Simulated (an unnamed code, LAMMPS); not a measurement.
# Rapidly quenched Fe77P23 (at. %) (66 atoms): cost and accuracy of settings

Aim: see how far forces, energy and pressure of rapidly quenched Fe77P23 (at. %) (66 atoms) move when the settings change, and what each change costs. A setting counts as converged where the r.m.s. difference of forces stays under 1 % of the r.m.s. force.

Calculated with the unnamed code; Kohn-Sham DFT, PBE, PAW (set soft_2), plane waves.

This is a report of a sequence of runs, with most program output left out.

## Step 1: The structure

The cell holds 66 atoms: 51 Fe and 15 P. Its edges and angles: a = 9.699 Å, b = 9.699 Å, c = 9.699 Å, α = 90.0°, β = 90.0°, γ = 90.0°. 66 atoms (51 Fe, 15 P) placed at random at 5.78 g/cm³, melted at 2200 K for 10 ps at fixed volume with the EAM Fe-P potential (Ackland et al., J. Phys.: Condens. Matter 16, S2629 (2004)). Quenched from 2200 K to 300 K at 300 K/ps and zero pressure, held 5 ps.

Limits known from the start: The quench rate of 300 K/ps far exceeds what a furnace or splat quench reaches, so expect more defects and frozen-in strain than in a real sample. The network of bonds at the start is that of the classical potential that made the cell, and needn't be the one that DFT or experiment would give.

## Step 2: Making the structure

A classical potential supplies the starting structure, since it reaches far longer times than DFT.

This step: classical MD, EAM Fe-P potential (Ackland et al., J. Phys.: Condens. Matter 16, S2629 (2004)) (LAMMPS 22 Jul 2025 - Update 4).

in.lmp reads:

```
# melt-quench of Fe51P15
units metal
atom_style atomic
boundary p p p
region box block 0 9.8358 0 9.8358 0 9.8358
create_box 2 box
mass 1 55.8450   # Fe
mass 2 30.9738   # P
create_atoms 1 random 51 316546 NULL overlap 1.75 maxtry 2000
create_atoms 2 random 15 316553 NULL overlap 1.75 maxtry 2000
pair_style eam/fs
pair_coeff * * FeP_mm.eam.fs Fe P
neigh_modify delay 0 every 1 check yes
thermo_style custom step time temp pe press density
thermo_modify norm yes
timestep 0.002
thermo 100
min_style cg
minimize 1e-4 1e-4 200 2000
reset_timestep 0
velocity all create 2200 316547 mom yes dist gaussian
fix lim all nve/limit 0.05
fix lan all langevin 2200 2200 0.2 316548 zero yes
thermo 500
run 1000 post no
unfix lim
unfix lan
thermo 833
fix md all nvt temp 2200 2200 0.2
run 5000 post no
unfix md
thermo 316
fix md all npt temp 2200 300 0.2 iso 0 0 2
run 3167 post no
unfix md
thermo 1250
fix md all npt temp 300 300 0.2 iso 0 0 2
run 2500 post no
unfix md
write_dump all custom glass.dump id type xs ys zs modify sort id
```

On the command line:

```bash
$ lmp -in in.lmp -log none -nocite
```

## Step 3: Plane-wave single point

This run is the reference for what follows, at a cutoff of 420 eV.

input.yaml reads:

```yaml
crystal:
  lattice:
    - [9.69943, 0.0, 0.0]
    - [0.0, 9.69943, 0.0]
    - [0.0, 0.0, 9.69943]
  atoms:
    - { symbol: Fe, position: [0.22964, 0.04545, 0.17525], spin: 2.2 }
    - { symbol: Fe, position: [0.00676, 0.12874, 0.34939], spin: 2.2 }
    - { symbol: Fe, position: [0.81365, 0.31389, 0.7585], spin: 2.2 }
    - { symbol: Fe, position: [0.56467, 0.66601, 0.06408], spin: 2.2 }
    - { symbol: Fe, position: [0.05933, 0.85803, 0.72945], spin: 2.2 }
    - { symbol: Fe, position: [0.41424, 0.49324, 0.21366], spin: 2.2 }
    - { symbol: Fe, position: [0.98621, 0.08736, 0.80762], spin: 2.2 }
    - { symbol: Fe, position: [0.55559, 0.30064, 0.09407], spin: 2.2 }
[... 54 atom lines left out ...]
    - { symbol: P, position: [0.54, 0.8509, 0.27141] }
    - { symbol: P, position: [0.90309, 0.89288, 0.93165] }
    - { symbol: P, position: [0.8576, 0.97171, 0.27279] }
    - { symbol: P, position: [0.77449, 0.55401, 0.74561] }
magnetization:
  spin_polarized: true
kpoints:
  mp_grid: { grid: [2, 2, 2] }
hamiltonian:
  xc: pbe
scf:
  occupations: { method: fermi_dirac, width: 0.1 }
  lower_state_search: "off"
output:
  forces: true
  stress: true
  populations: true
  dos:
    method: { smearing: { sigma: 0.1 } }
    de: 0.1
    projected: { site_lists: { Fe: [Fe], P: [P] } }
  eigenvalues: true
  write_density: true
  write_potential: true
  volumetric_format: npy
  elf: true
```

On the command line:

```bash
$ dft run input.yaml --threads 8 --pin off --max-ram 15872MiB --backend cpu --events-out ev --progress --plain --runs-dir out
```

It took 9.1 min on 8 threads of Arm Neoverse V2, shared host; peak memory 10 GiB; 69 min of CPU time.

The program notes that it cut back its work space to fit the memory limit.

The run gave:

* free energy: -239830.1147 eV
* free energy per atom: -3633.7896 eV/atom
* SCF cycles: 45
* pressure: -4.81 GPa
* r.m.s. force component: 0.6212 eV/Å
* longest force: 1.983 eV/Å
* Fermi energy: 13.89 eV
* levels partly filled by over 2 per cent: 442
* total moment: 106.9 μB
* absolute moment: 116.6 μB
* spilling of the projection: 0.01209

The r.m.s. force component of 0.62 eV/Å and the pressure of -4.8 GPa set the scale for the differences below.

## Step 4: Cutoff 250 eV

The basis is cut, and this run measures the price in accuracy. It goes from 420 to 250 eV.

input.yaml, the sections that differ from step 3:

```yaml
output:
  forces: true
  stress: true
  populations: true
  dos:
    method: { smearing: { sigma: 0.15 } }
    de: 0.1
    projected: { site_lists: { Fe: [Fe], P: [P] } }
  eigenvalues: true
basis:
  ecutwfc: "250 eV"
# crystal, magnetization, kpoints, hamiltonian, scf: as in step 3
```

Wall time 3.7 min (8 threads); peak memory 9.2 GiB; 29 min of CPU time.

The program notes that the cutoff lies under the one recommended for these potentials.

Forces differ from the reference by 310 meV/Å r.m.s., 50 % of their size; the energy by +2307 meV/atom and the pressure by +11 GPa. The magnetic state differs (moment 116.1 against 106.9 μB, single sites by up to 0.4 μB), so this needn't be the setting's effect alone.

## Step 5: Γ point alone

Γ alone is the cheapest sampling; it is sound only if the cell is large enough.

input.yaml, the sections that differ from step 4:

```yaml
kpoints:
  mp_grid: { grid: [1, 1, 1] }
output:
  forces: true
  stress: true
  populations: true
  dos:
    method: { smearing: { sigma: 0.08 } }
    de: 0.1
    projected: { site_lists: { Fe: [Fe], P: [P] } }
  eigenvalues: true
# crystal, magnetization, hamiltonian, scf: as in step 4
# basis: removed
```

The job ended after 65 s (8 threads; peak memory 2.8 GiB; 8.3 min of CPU time).

Forces differ from the reference by 82 meV/Å r.m.s., 13 % of their size, far over a tolerance of 1 %; the energy by +2.9 meV/atom and the pressure by -0.13 GPa. The setting is coarser than the default on purpose.

## Step 6: Functional LDA

LDA has no gradient correction and tends to overbind.

This step: Kohn-Sham DFT, LDA, PAW (set soft_2), plane waves (unnamed code).

Changes to input.yaml since step 5:

```diff
@@ -10,5 +10,5 @@
 kpoints:
-  mp_grid: { grid: [1, 1, 1] }
+  mp_grid: { grid: [2, 2, 2] }
 hamiltonian:
-  xc: pbe
+  xc: lda
 scf:
```

It took 9.6 min on 8 threads; peak memory 11 GiB.

Forces differ from the reference by 238 meV/Å r.m.s., 38 % of their size; the pressure by -14 GPa. The magnetic state differs (moment 95.7 against 106.9 μB, single sites by up to 0.5 μB), so this needn't be the setting's effect alone.

## Step 7: Support functions medium

The cell is solved in localised support functions. The level medium gives here a grid of 48×48×48 points and a radius of 3.67 Å.

This step: Kohn-Sham DFT, PBE, PAW (set soft_2), localised support functions (medium) (unnamed code).

input.yaml, the sections that differ from step 6:

```yaml
hamiltonian:
  xc: pbe
scf:
  occupations: { method: fermi_dirac, width: 0.1 }
  eigensolver: { kind: { support_functions: { accuracy: medium } } }
  max_iter: 150
  lower_state_search: "off"
output:
  forces: true
  stress: true
# crystal, magnetization, kpoints: as in step 6
```

Run time: 8.9 min. Hardware: 8 threads; peak memory 3.3 GiB; 69 min of CPU time.

The program notes that the band table was not solved further than the SCF left it, the stability of the SCF solution was not settled and it switched symmetry off.

Keys that differ from the reference: support_functions.accuracy = "medium" and scf.max_iter = 150.

Forces differ from the reference by 1.1 meV/Å r.m.s., 0.18 % of their size, well within a tolerance of 1 %; the energy by -3.0 meV/atom and the pressure by +0.021 GPa.

## Step 8: What each setting buys

Differences are against the plane-wave reference (Kohn-Sham DFT, PBE, PAW (set soft_2), plane waves), whose r.m.s. force component is 0.621 eV/Å. Energies are set beside the reference only for runs with its functional, potentials and electron count. The program adds a Pulay correction for the finite basis to its stress, so pressure follows the cutoff otherwise than in a code without one. Times are for 8 threads of Arm Neoverse V2, shared host. The reference's time includes the DOS, ELF and grids, which some other runs skip.

```tsv
run	Δ force, r.m.s. (meV/Å)	share of r.m.s. force (%)	Δ energy (meV/atom)	Δ pressure (GPa)	cycles	time	host memory (GiB)	moment (μB)
reference	-	-	-	-	45	9.1 min	10	106.9
cutoff 250 eV †	310	50.0	2307	11.3	40	3.7 min	9.2	116.1
Γ point alone	82.3	13.3	2.95	-0.127	47	65 s	2.8	106.2
functional LDA †	238	38.3	-	-14.4	56	9.6 min	11	95.7
support functions medium	1.12	0.180	-3.04	0.021	44	8.9 min	3.3	107.0
```

† The run ended on another magnetic state or by a fallback minimiser, so its differences needn't be the setting's alone.

## Step 9: The reference in detail

With the settings judged, the reference run is read for its physics.

Neighbours are counted within 3.27 Å (Fe-Fe), 2.93 Å (Fe-P).

Length of the force by element and coordination:

```tsv
element	coordination	atoms	mean length of the force (eV/Å)	spread	least	most
Fe	all	51	1.04	0.415	0.188	1.98
Fe	8	1	0.941	0	0.941	0.941
Fe	9	3	0.933	0.483	0.381	1.56
Fe	10	6	0.968	0.498	0.289	1.88
Fe	11	10	0.923	0.384	0.362	1.73
Fe	12	16	1.25	0.278	0.791	1.67
Fe	13	11	0.878	0.339	0.188	1.33
Fe	14	3	1.11	0.675	0.336	1.98
Fe	15	1	0.983	0	0.983	0.983
P	all	15	0.886	0.270	0.427	1.29
P	3	3	0.769	0.249	0.429	1.02
P	4	2	0.720	0.192	0.528	0.912
P	5	2	1.24	0.0206	1.22	1.26
P	6	5	0.931	0.118	0.808	1.14
P	7	2	0.859	0.432	0.427	1.29
P	8	1	0.693	0	0.693	0.693
```

Magnetic moments by element and coordination:

```tsv
element	coordination	atoms	mean moment (μB)	spread	least	most
Fe	all	51	2.13	0.240	1.59	2.68
Fe	8	1	1.85	0	1.85	1.85
Fe	9	3	1.94	0.087	1.85	2.06
Fe	10	6	2.16	0.110	1.96	2.29
Fe	11	10	2.25	0.231	1.84	2.68
Fe	12	16	2.05	0.182	1.81	2.50
Fe	13	11	2.15	0.317	1.59	2.49
Fe	14	3	2.13	0.190	1.98	2.39
Fe	15	1	2.47	0	2.47	2.47
P	all	15	-0.0982	0.0175	-0.135	-0.0684
P	3	3	-0.115	0.0201	-0.135	-0.0873
P	4	2	-0.0907	0.0037	-0.0944	-0.087
P	5	2	-0.109	0.0018	-0.111	-0.108
P	6	5	-0.0879	0.0143	-0.110	-0.0684
P	7	2	-0.101	0.0144	-0.116	-0.087
P	8	1	-0.0857	0	-0.0857	-0.0857
```

States in the cell by windows of 1 eV, zero at the Fermi level; the larger projections on atomic orbitals stand beside the total:

```tsv
from (eV)	to (eV)	total up	total down	Fe d	P p	Fe s
-10	-9	3.0	2.8	0.4	0.3	0.5
-9	-8	0.0	0.0	0.0	0.0	0.0
-8	-7	1.0	0.9	0.1	0.2	1.5
-7	-6	4.9	3.1	0.9	1.9	4.7
-6	-5	15.1	9.6	6.9	9.1	7.6
-5	-4	31.7	14.1	26.5	11.0	7.0
-4	-3	55.6	21.0	58.9	10.1	5.4
-3	-2	61.5	34.5	80.5	8.1	4.0
-2	-1	64.2	49.3	100.3	6.0	3.1
-1	0	47.4	41.9	77.9	5.5	2.5
0	1	19.7	48.1	54.5	7.6	2.7
1	2	12.9	63.1	61.6	8.3	3.0
2	3	8.8	26.5	20.8	7.0	4.0
3	4	7.4	10.8	5.5	3.4	4.5
4	5	8.4	8.4	2.9	2.1	4.9
```

Between -26 and -10 eV lie 24 more states.

The stored curve holds about 486 of the 891 electrons; the rest, give or take the few that broadening carries across the Fermi level, lie in deeper levels below its range.

The levels nearest the highest filled one (over half full), pooled over k-points and spins:

```tsv
level less the highest filled one (eV)	occupation
-0.0143	0.537
-0.0091	0.524
-0.0086	0.523
-0.0078	0.52
-8.0e-4	0.503
0	0.501
0.0031	0.493
0.0048	0.489
0.0054	0.488
0.0078	0.481
0.0082	0.481
0.0105	0.475
```

Spin density in the ac plane at fractional y = 0.064, with atoms of Fe and P within 0.2 Å of it.

Values in e/Å³, 13 rows by 16 columns, each cell a mean:
```
0.0 0.0 0.0 0.0 0.0 0.4 2.3 0.7 0.0 0.0 0.0 0.0 0.0 0.0 0.0 0.0
0.4 0.0 0.0 0.1 0.1 0.0 0.1 0.1 0.0 0.0 0.0 0.1 0.1 0.0 0.0 0.4
1.5 0.1 0.1 2.0 1.6 0.1 0.0 0.4 0.3 0.0 0.0 1.1 1.6 0.1 0.1 1.7
0.1 0.0 0.0 0.6 0.5 0.0 0.2 2.4 1.5 0.1 0.0 0.7 1.1 0.1 0.0 0.2
0.0 0.5 0.4 0.0 0.0 0.0 0.0 0.3 0.2 0.0 0.0 0.0 0.0 0.0 0.0 0.0
0.1 1.2 0.8 0.0 0.0 0.0 0.0 0.0 0.0 0.0 0.0 0.0 0.0 0.1 0.1 0.0
0.0 0.1 0.1 0.0 0.0 0.0 0.0 0.0 0.0 0.0 0.0 0.0 0.0 0.1 0.0 0.0
0.1 0.0 0.0 0.0 0.0 0.0 0.0 0.0 0.0 0.0 0.0 0.0 0.0 0.0 0.0 0.0
0.3 0.0 0.0 0.0 0.0 0.0 0.0 0.0 0.0 0.0 0.0 0.0 0.0 0.0 0.0 0.1
0.0 0.0 0.0 0.3 0.2 0.0 0.0 0.5 1.1 0.2 0.0 0.0 0.0 0.0 0.0 0.0
0.1 0.0 0.2 2.4 1.5 0.1 0.0 0.6 1.2 0.2 0.0 0.0 0.0 0.0 0.0 0.2
1.4 0.0 0.0 0.4 0.3 0.0 0.0 0.0 0.0 0.0 0.0 0.0 0.0 0.0 0.3 2.5
0.4 0.0 0.0 0.0 0.0 0.1 0.6 0.2 0.0 0.0 0.0 0.0 0.0 0.0 0.1 0.8
```
Columns run along a (9.7 Å), rows up along c (9.7 Å). Atoms in or near the plane, at fractional coordinates: Fe at (0.23, 0.18), Fe at (0.75, 0.77), Fe at (0.48, 0.73), Fe at (0.24, 0.78), Fe at (0.40, 0.96), Fe at (0.98, 0.09), P at (0.64, 0.01).

ELF of down spins in the ac plane at fractional y = 0.064, with atoms of Fe and P within 0.2 Å of it. It is the smooth field of the valence electrons, not physical close to the nuclei.

Ten even steps from '_' (0.01) to '@' (0.86), each cell a mean:
```
--++++==--======..==%%@@**::++%%--..==%%##--..::--::::
--==++++==++++==::--####==::==**####%%%%++::::--------
::..--++==--::::--::::::::--====++****==..__::--::..::
**--::==::::==--::--==------::------..::::....--..--##
%%==::--::##@@%%--::==::--::....--::::**%%**::----++@@
++::----::##@@##--::::--##%%++..--::--##@@##----::--++
::::====::--==--::--::==%%@@**::----::==**==..----....
----::::::--::::==++--::++**==::--==::::::::--==++==--
--::====--::++++======........::--------====------==++
..--##%%++::====----==++========::..::--==::......--++
::::++**==..----::::++%%%%%%%%##--..::----....::::--++
--::::::..--==--::--##@@##**%%%%**----====::....::--++
----====++****==::--##%%==..++%%##==----====::::::====
..::++##%%%%##++--::**%%##**%%%%**::....::--------::..
::::--**%%%%%%**--::==%%@@@@@@##==::____..--==++==::::
==--::++##%%%%##==::::==****++----::....::++**##++----
::..::==++++++==--::::....::....::--::::++##%%####==::
::::----::..::....::::__--**++::..::--==**%%%%%%##**--
--====::..++**++..::--..==%%%%==....::--==##%%####++==
::::==::--%%@@##::::==::--****::..::::::::==****==::::
++::----::++##++..--++==::::..::==****==::--==--..==**
%%--::++--::::..::========--==**%%@@@@%%**----..::##@@
**::--****==------::......--**%%**--**@@%%==::....++%%
::::==++====++==::::++**--::**%%..__..%%%%==........::
```
Columns run along a (9.7 Å), rows up along c (9.7 Å). Atoms in or near the plane, at fractional coordinates: Fe at (0.23, 0.18), Fe at (0.75, 0.77), Fe at (0.48, 0.73), Fe at (0.24, 0.78), Fe at (0.40, 0.96), Fe at (0.98, 0.09), P at (0.64, 0.01).

The cell holds a total moment of 107 μB; no search proves this magnetic order the lowest. Within 0.4 eV of the Fermi level the largest share is Fe d (86 % of the projected weight).

## Step 10: Distances and neighbours

Bonds and neighbours are counted at the geometry of the runs.

Density 6.03 g/cm³, 13.83 Å³ an atom.

g(r), total and by pair (bins of 0.2 Å):

```tsv
r (Å)	total	Fe-Fe	Fe-P	P-P
2.10	0.14	0.06	0.31	0.00
2.30	1.99	1.66	2.87	0.00
2.50	3.53	4.57	2.28	0.00
2.70	1.79	2.46	0.93	0.00
2.90	0.88	1.48	0.00	0.00
3.10	0.51	0.45	0.15	3.63
3.30	0.23	0.08	0.17	2.34
3.50	0.38	0.16	0.23	3.98
3.70	0.87	0.45	1.51	1.39
3.90	1.33	1.15	1.72	0.84
4.10	1.17	1.30	0.93	1.34
4.30	1.21	1.45	0.90	0.53
4.50	0.93	1.13	0.70	0.16
4.70	1.33	1.34	1.40	0.74
```

Bonds by pair of elements; cutoffs follow the first minimum of g(r), held within bounds set by covalent radii, and pairs that aren't listed don't count as bonded:

```tsv
pair A-B	cutoff (Å)	bonds	mean length (Å)	spread (Å)	shortest (Å)	B about A	A about B
Fe-Fe	3.27	259	2.62	0.214	2.19	10.2	10.2
Fe-P	2.93	79	2.44	0.159	2.14	1.55	5.27
```

How many atoms have how many bonded neighbours:

```tsv
element	mean	3	4	5	6	7	8	9	10	11	12	13	14	15
Fe	11.7	0	0	0	0	0	1	3	6	10	16	11	3	1
P	5.27	3	2	2	5	2	1	0	0	0	0	0	0	0
```

Bond angles (no mean is given where the spread exceeds 20°):

```tsv
angle	count	mean (°)	spread (°)
Fe-P-Fe	186	-	-
```

Bond length by coordination (bonds to H left out):

```tsv
element	coordination	atoms	mean bond length (Å)
Fe	8	1	2.54
Fe	9	3	2.55
Fe	10	6	2.58
Fe	11	10	2.59
Fe	12	16	2.58
Fe	13	11	2.64
Fe	14	3	2.63
Fe	15	1	2.71
P	3	3	2.43
P	4	2	2.35
P	5	2	2.44
P	6	5	2.44
P	7	2	2.46
P	8	1	2.48
```

First main peaks of g(r), for some of the pairs, lie near 2.5 Å (Fe-Fe) and 2.3 Å (Fe-P). Counting bonds as in the table, 31 % of Fe atoms have 12 and 33 % of P atoms have 6 bonded neighbours.

A closer look about Fe19, which has 10 bonded neighbours where the commonest count for Fe is 12: 13 atoms, nearest first, numbered in the order of the input, with positions taken from that point.

```tsv
atom	x	y	z	distance (Å)	bonds	moment (μB)	Fx	Fy	Fz (eV/Å)
Fe19	0.00	0.00	0.00	0.00	10	2.17	0.66	1.75	-0.20
Fe43	-2.17	-0.79	0.33	2.33	11	2.68	-0.35	-0.10	0.01
P62	2.25	0.73	-0.46	2.41	6	-0.08	-0.75	-0.23	0.21
Fe34	-0.55	0.36	2.32	2.41	12	2.50	0.11	0.84	0.45
P56	-0.25	2.38	0.50	2.45	3	-0.09	-0.17	-0.71	0.71
Fe29	1.80	-1.50	-0.94	2.53	14	1.98	-0.31	0.08	0.11
Fe14	-0.70	-2.23	-1.01	2.55	13	2.47	0.29	-1.10	0.50
Fe44	-1.54	0.14	-2.07	2.58	12	1.90	0.60	0.52	0.76
Fe36	0.19	-2.16	1.43	2.60	15	2.47	0.04	0.40	-0.90
Fe6	0.87	0.29	-2.52	2.68	11	2.36	0.31	0.92	0.43
Fe12	1.98	-0.27	1.88	2.74	13	2.49	0.22	0.50	0.07
Fe22	0.06	-1.73	-3.14	3.59	13	2.16	-0.99	-0.34	-0.82
Fe46	-2.17	-1.52	2.66	3.75	13	2.49	-0.12	-0.01	-0.14
```

The column of bonds counts only the pairs Fe-Fe within 3.27 Å, Fe-P within 2.93 Å; other neighbours, such as metal atoms beside each other in a compound, aren't counted, and periodic images can show an atom twice.

## Step 11: What came out

| Property | Result |
| --- | --- |
| free energy per atom | -3633.7896 eV/atom |
| pressure | -4.81 GPa |
| r.m.s. force component | 0.6212 eV/Å |
| wall time of the 5 DFT runs | 32 min |

**Reading.** No finished run tests a higher cutoff or a denser k-mesh on its own, so convergence there is open, and in a cell without a clear gap sampling can be the largest error. Of the numerical variants, support functions medium (0.18 %) stays within 1 % of the reference; Γ point alone (13 %) lies over 1 %. Cutoff 250 eV (50 %) changed the magnetic state too, but an energy error of 2307 meV/atom shows a basis that is too small in any case. Functional LDA (38 %) can't be judged, since the magnetic state or the way of reaching it differed too. Differences between support functions and plane waves include what basis error the plane-wave run still has.

442 levels are partly filled, by over 2 % (on the run's k-points): no clear gap opens at this level. Levels of broken or missing bonds inside a gap of the host would look the same. The cell holds a total moment of 107 μB; no search proves this magnetic order the lowest. Counting bonds as in the table, 31 % of Fe atoms have 12 and 33 % of P atoms have 6 bonded neighbours.

**Limits.** In the spin-polarised runs the search for a state of lower energy was switched off. The force components of 0.62 eV/Å r.m.s. hold both thermal displacement and the mismatch between the potential that made the cell and DFT. The run was spin polarised, started with 51 parallel moments, ending at 106.9 μB in the cell; that starting order needn't be the real material's, and it bears on forces, charges and levels. The pressure of -4.8 GPa is that of one thermal frame, in which the classical model's bond lengths enter as well as the volume, without the kinetic term.

[Logs are printed without paths, hosts, clocks, repeated set-up lines and the standing remarks that a program may print on its own settings, such as how far it seeks lower states.]

[Hosts, paths, dates, database ids (printed as entryN), source tags and the programs' standing remarks are cut or masked in the printed files.]
